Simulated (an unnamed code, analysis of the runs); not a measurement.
# Scatterers in a linear As chain, part 3 of 3

Which defect blocks the current most, and in which spin?

unnamed code; DFT LDA, plane waves, PAW; relaxation of a chain's period (the session's first sound run).

So far, conductance of the junction (G₀): step 5 (transmission between the leads, 14 atoms, spin collinear, defect one As …) 1.17; step 8 (transmission, 16 atoms, spin none, defect CO placed at the side, top site) 0.996.

## (10) Relaxation of the scattering region, 15 atoms, defect N set into the chain

This step: DFT LDA, plane waves, PAW; relaxation of a junction in a chain, ends held (unnamed code).

System of this step: linear As chain, N set into the chain. The cell holds 15 atoms: 14 As and 1 N. Its edges and angles: a = 7.500 Å, b = 7.500 Å, c = 33.368 Å, α = 90.0°, β = 90.0°, γ = 90.0°. Regions: held atoms, 7 atoms (7 As); free atoms, 8 atoms (7 As and 1 N). Vacuum lies along a and b. The structure's axis is c.

8 atoms at the defect are free to relax, while 7 stay where the perfect chain has them, so that the ends still repeat as a lead.

input.yaml reads:

```yaml
crystal:
  lattice:
    - [7.5, 0.0, 0.0]
    - [0.0, 7.5, 0.0]
    - [0.0, 0.0, 33.3680378487]
  atoms:
    - { symbol: As, position: [0.5, 0.5, 0.0] }
    - { symbol: As, position: [0.5, 0.5, 0.06843897] }
    - { symbol: As, position: [0.5, 0.5, 0.136877939] }
    - { symbol: As, position: [0.5, 0.5, 0.205316909] }
    - { symbol: As, position: [0.5, 0.5, 0.273755879] }
    - { symbol: As, position: [0.5, 0.5, 0.342194849] }
    - { symbol: As, position: [0.5, 0.5, 0.410633818] }
    - { symbol: As, position: [0.5, 0.5, 0.479072788] }
    - { symbol: As, position: [0.5, 0.5, 0.589366182] }
    - { symbol: As, position: [0.5, 0.5, 0.657805151] }
    - { symbol: As, position: [0.5, 0.5, 0.726244121] }
    - { symbol: As, position: [0.5, 0.5, 0.794683091] }
    - { symbol: As, position: [0.5, 0.5, 0.863122061] }
    - { symbol: As, position: [0.5, 0.5, 0.93156103] }
    - { symbol: "N", position: [0.5, 0.5, 0.533166469], spin: 0.3 }
magnetization:
  spin_polarized: true
kpoints:
  mp_grid: { grid: [1, 1, 2] }
scf:
  occupations: { method: fermi_dirac, width: 0.05 }
hamiltonian:
  xc: lda
relax:
  constraints: [{ sites: [0, 1, 2, 3, 11, 12, 13] }]
  f_tol: 0.03
  max_steps: 40
```

Run with:

```
dft run input.yaml --threads 4 --pin off --max-ram 8192MiB --backend cpu --events-out ev --progress --plain --runs-dir out
```

The job ended after 50 s (4 threads of AMD EPYC 9B45 (Zen 5), shared host; peak memory 3.8 GiB; 3.1 min of CPU time).

The steps of the relaxation:

```
step  energy less that of the first step (eV)  largest force component (eV/Å)
   1                                   0.0000                          2.9003
   2                                  -0.3111                          1.9336
   3                                  -0.4558                          0.9810
   4                                  -0.4795                          0.2619
   5                                  -0.4954                          0.2202
   6                                  -0.4974                          0.1170
   7                                  -0.4977                          0.0303
   8                                  -0.4978                          0.0337
   9                                  -0.4978                          0.0062
```

The run keeps the 8 symmetry operations that it works with, so distortions that break them were not tested.

The atoms that moved most (Å):

```
atom     dx     dy      dz  length
 As8  0.000  0.000   0.160   0.160
 As9  0.000  0.000  -0.103   0.103
As10  0.000  0.000   0.097   0.097
 As5  0.000  0.000   0.071   0.071
 N15  0.000  0.000   0.061   0.061
 As7  0.000  0.000  -0.046   0.046
As11  0.000  0.000   0.025   0.025
 As6  0.000  0.000   0.023   0.023
```

The relaxed structure:

```
As N
1.0
     7.50000    0.00000    0.00000
     0.00000    7.50000    0.00000
     0.00000    0.00000   33.36804
As N
14 1
Direct
  0.50000 0.50000 0.00000
  0.50000 0.50000 0.06844
  0.50000 0.50000 0.13688
  0.50000 0.50000 0.20532
  0.50000 0.50000 0.27589
  0.50000 0.50000 0.34288
  0.50000 0.50000 0.40924
  0.50000 0.50000 0.48388
  0.50000 0.50000 0.58628
  0.50000 0.50000 0.66073
  0.50000 0.50000 0.72700
  0.50000 0.50000 0.79468
  0.50000 0.50000 0.86312
  0.50000 0.50000 0.93156
  0.50000 0.50000 0.53500
```

This step gave:

```yaml
energy_at_zero_smearing: -67183.7552 eV
```

The largest force component on a free atom ends at 0.006 eV/Å, under the limit of 0.03. N ends nearest to As at 1.71 Å and As at 1.71 Å.

## (11) The open system, 15 atoms, spin none, defect N set into the chain

This step: DFT LDA, plane waves, PAW; transmission of a junction in a chain (unnamed code).

The transmission is computed for this geometry in the same way.

input.yaml reads:

```yaml
crystal:
  lattice:
    - [7.5, 0.0, 0.0]
    - [0.0, 7.5, 0.0]
    - [0.0, 0.0, 33.3680378487]
  atoms:
    - { symbol: As, position: [0.5, 0.5, 0.0] }
    - { symbol: As, position: [0.5, 0.5, 0.06843897] }
    - { symbol: As, position: [0.5, 0.5, 0.136877939] }
    - { symbol: As, position: [0.5, 0.5, 0.205316909] }
    - { symbol: As, position: [0.5, 0.5, 0.2758890842] }
    - { symbol: As, position: [0.5, 0.5, 0.3428786097] }
    - { symbol: As, position: [0.5, 0.5, 0.4092403517] }
    - { symbol: As, position: [0.5, 0.5, 0.4838799678] }
    - { symbol: As, position: [0.5, 0.5, 0.5862768418] }
    - { symbol: As, position: [0.5, 0.5, 0.6607254661] }
    - { symbol: As, position: [0.5, 0.5, 0.7270004417] }
    - { symbol: As, position: [0.5, 0.5, 0.794683091] }
    - { symbol: As, position: [0.5, 0.5, 0.863122061] }
    - { symbol: As, position: [0.5, 0.5, 0.93156103] }
    - { symbol: "N", position: [0.5, 0.5, 0.5350008667] }
kpoints:
  mp_grid: { grid: [1, 1, 4] }
scf:
  occupations: { method: fermi_dirac, width: 0.05 }
hamiltonian:
  xc: lda
output:
  transmission:
    e_range: [-2, 2]
    de: 0.035
    kmesh: [1, 1]
    reduced_basis: true
    leads: [[13, 0]]
  dos: { projected: true, e_range: [-4, 3] }
  write_potential: true
  write_density: true
  volumetric_format: npy
```

Run time: 20 s. Hardware: 4 threads; peak memory 2.8 GiB.

Numbers from this step:

```
energy at zero smearing                                      : -67183.8296 eV
transmission at the energy nearest the Fermi level, one spin : 2.192
step of the lead's Hamiltonian                               : 47.4 meV
conductance of the junction                                  : 2.189 G₀
```

Table of transmission, one spin by energy, zero at the Fermi level:

```
energy (eV)  transmission, one spin
      -2.00                   0.483
      -1.90                   0.463
      -1.79                   0.454
      -1.69                   0.458
      -1.58                   0.477
      -1.48                   0.519
      -1.37                   0.599
      -1.23                   0.797
      -1.12                    1.03
      -1.02                    1.31
      -0.92                    1.58
      -0.81                    1.77
      -0.70                    1.90
      -0.60                    1.99
      -0.49                    2.06
      -0.39                    2.11
      -0.28                    2.15
      -0.18                    2.18
      -0.07                    2.20
      -0.01                    2.19
       0.07                    2.18
       0.17                    2.14
       0.28                    2.08
       0.38                    2.01
       0.48                    1.95
       0.59                    1.90
       0.69                    1.88
       0.80                    1.88
       0.91                    1.91
       1.01                    1.97
       1.11                    2.04
       1.22                    2.11
       1.36                    2.18
       1.47                    2.20
       1.53                    2.21
       1.57                    2.21
       1.68                    2.20
       1.78                    2.18
       1.89                    2.16
       1.99                    2.14
```

The open channels of the lead, one spin stays at 3 for energy from -2 to 1.99 eV.

Projected DOS an atom over height of the atomic layer and energy from the Fermi level. Layers: As As As As As As As As N As As As As As As (hydrogen named only where alone); broadened by a Gaussian of 0.15 eV, since few k-points sample the long cell.

Ten even steps from '_' (0.0 states/eV) to '@' (7.7 states/eV), each cell a mean:
```
______________________________
______________________________
____..______________________..
______..______________________
______..______________________
______________________________
______________..__..__________
______________..__..__________
__........__....__....__..__..
____..__..__....__....__..__..
________..__..______..__..____
....__..____..______..____..__
____....____..______..____....
....::..__::..______..::__..::
::::::..::==::______..--::..::
........::::..______..::::::..
______________________________
______________________________
______________________________
______________________________
________________..____________
______________::@@::__________
```
Columns: height of the atomic layer (Å) from 0 to 31.1 (not evenly spaced); rows upwards: energy from the Fermi level (eV) from -3.98 to 1.47.

The conductance is 2.19 G₀, with 3 channels a spin open in the lead. The lead's Hamiltonian steps by 47.4 meV, which the program calls too much for a lead.

## (12) Landauer integrals, 15 atoms

This step: Landauer integrals over the computed T(E), interpolated linearly between its energies (analysis of the runs above).

This step gave:

```
conductance at 300 K, interpolated from T(E) : 2.189 G₀
thermopower at 300 K                         : 0.4947 μV/K
Lorenz number over L0                        : 0.9960
```

T(E) held rigid; rough near sharp steps of T(E). Conductance at 300 K against shift of the leads' level:

```
shift of the leads' level (eV)  conductance at 300 K (G₀)
                         -1.65                      0.464
                         -1.55                      0.489
                         -1.40                      0.577
                         -1.30                      0.690
                         -1.20                      0.865
                         -1.10                       1.10
                         -0.95                       1.49
                         -0.85                       1.70
                         -0.75                       1.85
                         -0.65                       1.95
                         -0.50                       2.05
                         -0.40                       2.10
                         -0.30                       2.15
                         -0.15                       2.19
                         -0.05                       2.19
                          0.05                       2.18
                          0.15                       2.14
                          0.30                       2.06
                          0.40                       2.00
                          0.50                       1.94
                          0.65                       1.89
                          0.75                       1.88
                          0.85                       1.90
                          0.95                       1.94
                          1.10                       2.03
                          1.20                       2.09
                          1.30                       2.15
                          1.40                       2.19
                          1.55                       2.21
                          1.65                       2.20
```

T(E) held rigid; rough near sharp steps of T(E). Thermopower at 300 K against shift of the leads' level:

shift of the leads' level (eV), thermopower at 300 K (μV/K) and a bar from the least value:
```
    -1.65       -2.5 #######################
    -1.55       -5.4 ##################
    -1.45       -9.1 #############
    -1.40      -11.2 ##########
    -1.30      -15.1 ####
    -1.20      -17.5 
    -1.10      -17.0 #
    -1.05      -15.7 ###
    -0.95      -11.7 #########
    -0.85       -7.7 ###############
    -0.75       -4.8 ###################
    -0.65       -3.2 ######################
    -0.60       -2.7 ######################
    -0.50       -2.1 #######################
    -0.40       -1.7 ########################
    -0.30       -1.3 #########################
    -0.20       -0.8 #########################
    -0.15       -0.5 ##########################
    -0.05        0.1 ###########################
     0.05        0.9 ############################
     0.15        1.5 #############################
     0.20        1.8 #############################
     0.30        2.2 ##############################
     0.40        2.2 ##############################
     0.50        1.9 #############################
     0.60        1.2 ############################
     0.65        0.8 ############################
     0.75       -0.2 ##########################
     0.85       -1.1 #########################
     0.95       -1.9 ########################
     1.05       -2.3 #######################
     1.10       -2.4 #######################
     1.20       -2.2 #######################
     1.30       -1.7 ########################
     1.40       -0.9 #########################
     1.45       -0.6 ##########################
     1.55        0.1 ###########################
     1.65        0.5 ###########################
```

The two levels move by half the bias each and T(E) is held rigid. Current from the zero-bias T(E) against bias:

```
bias (V)  current from the zero-bias T(E) (μA)
   0.000                                     0
   0.100                                  17.0
   0.200                                  33.9
   0.300                                  50.7
   0.400                                  67.4
   0.500                                  84.0
   0.600                                   100
   0.700                                   117
   0.800                                   133
   0.900                                   148
   1.000                                   164
   1.100                                   179
   1.200                                   194
   1.300                                   209
   1.400                                   224
   1.500                                   239
   1.600                                   253
   1.700                                   267
   1.800                                   281
   1.900                                   294
   2.000                                   307
```

The thermopower is 0.495 μV/K. The Lorenz ratio is 1.00, where the Wiedemann-Franz law gives 1. Moving the level by up to 0.1 eV either way gives -0.19 to 1.2 μV/K.

## (13) The same system on other settings

This step: DFT LDA, plane waves, PAW; transmission of a junction in a chain; changed: output.transmission.e_range = [-80, 80], output.transmission.de = 5, scf.max_iter = 80 (unnamed code).

System of this step: linear As chain, one As replaced by Nb. The cell holds 14 atoms: 13 As and 1 Nb. Cell: a = 7.500 Å, b = 7.500 Å, c = 32.781 Å, α = 90.0°, β = 90.0°, γ = 90.0°. Regions: held atoms, 7 atoms (7 As); free atoms, 7 atoms (6 As and 1 Nb). Vacuum lies along a and b. The structure's axis is c.

The input of the transmission run (one As replaced by Nb) is made doubtful on purpose. The ELF is not written this time.

input.yaml reads:

```yaml
crystal:
  lattice:
    - [7.5, 0.0, 0.0]
    - [0.0, 7.5, 0.0]
    - [0.0, 0.0, 32.7814378487]
  atoms:
    - { symbol: As, position: [0.5, 0.5, 0.0] }
    - { symbol: As, position: [0.5, 0.5, 0.069663635] }
    - { symbol: As, position: [0.5, 0.5, 0.139327271] }
    - { symbol: As, position: [0.5, 0.5, 0.208990906] }
    - { symbol: As, position: [0.5, 0.5, 0.2761611622] }
    - { symbol: As, position: [0.5, 0.5, 0.3590558945], spin: 0.08 }
    - { symbol: As, position: [0.5, 0.5, 0.4253469137] }
    - { symbol: Nb, position: [0.5, 0.5, 0.5], spin: 1.49 }
    - { symbol: As, position: [0.5, 0.5, 0.5746530863] }
    - { symbol: As, position: [0.5, 0.5, 0.6409441055], spin: 0.08 }
    - { symbol: As, position: [0.5, 0.5, 0.7238388378] }
    - { symbol: As, position: [0.5, 0.5, 0.791009094] }
    - { symbol: As, position: [0.5, 0.5, 0.860672729] }
    - { symbol: As, position: [0.5, 0.5, 0.930336365] }
magnetization:
  spin_polarized: true
kpoints:
  mp_grid: { grid: [1, 1, 4] }
scf:
  occupations: { method: fermi_dirac, width: 0.05 }
  max_iter: 80
hamiltonian:
  xc: lda
output:
  transmission:
    e_range: [-80, 80]
    de: 5
    kmesh: [1, 1]
    reduced_basis: true
    leads: [[13, 0]]
  dos: { projected: true, e_range: [-4, 3] }
  write_potential: true
  write_density: true
  volumetric_format: npy
```

Run time: 0.07 s. Hardware: 4 threads; peak memory 0.1 GiB.

The input was rejected at the start.

The program's message: “Error: inconsistent input (output.transmission.e_range, basis.ecutwfc): energies over 52 eV from the Fermi level are not served at this cutoff: ask for nearer ones, or raise it”

The change that led to it: output.transmission.e_range = [-80, 80] and output.transmission.de = 5.

## (14) What came out

```json
{
 "conductance of the perfect wire": "3.00 G₀",
 "conductance, one As replaced by Nb": "1.17 G₀ (one error term of 68 %, so a rough value at best)",
 "thermopower, one As replaced by Nb": "-15.3 μV/K (rough, as the conductance is)",
 "spin polarisation of T at the Fermi level, one As replaced by Nb": "-34.8 %",
 "conductance, CO placed at the side, top site": "0.996 G₀",
 "thermopower, CO placed at the side, top site": "0.109 μV/K",
 "conductance, N set into the chain": "2.19 G₀",
 "thermopower, N set into the chain": "0.495 μV/K"
}
```

What this shows: The lowest conductance comes with CO placed at the side, top site (0.996 G₀) and the highest with N set into the chain (2.19 G₀). With one As replaced by Nb, 39 % of the conductance of that run's own lead (3.00 G₀) is left. With CO placed at the side, top site, 33 % of the conductance of that run's own lead (3.00 G₀) is left. With N set into the chain, 73 % of the conductance of that run's own lead (3.00 G₀) is left. Transport is coherent and elastic here: the atoms are frozen, so scattering by vibrations plays no part. With CO placed at the side, top site several atoms of the wire itself moved far in the relaxation, so the changed stretch between the held leads may scatter as well as the defect. Adsorbates are named by the site where they were placed; the distances after each relaxation show where they ended. The free region is short: held atoms still bear up to 1.2 eV/Å after a relaxation. No search over magnetic orders was made; another may lie lower. In 3 runs the program finds the step of the lead's Hamiltonian too large, so longer leads may change the transmission. One term of the program's error estimate for a conductance, of a junction or of the perfect wire, reaches 68 % in this session. A cell with an odd number of electrons ran without spin; a level of the scatterer near the Fermi level could split if spin were allowed. The program marked the mesh across the current as unconverged: one point across may be too few, as where atoms come near their images or a face has no vacuum. The lead's cell of one atom keeps the chain straight and evenly spaced; a zigzag or dimerised form may lie lower.

[Logs are printed without paths, hosts, clocks, repeated set-up lines and the standing remarks that a program may print on its own settings, such as how far it seeks lower states.]

[Hosts, paths, dates, database ids (printed as entryN), source tags and the programs' standing remarks are cut or masked in the printed files.]
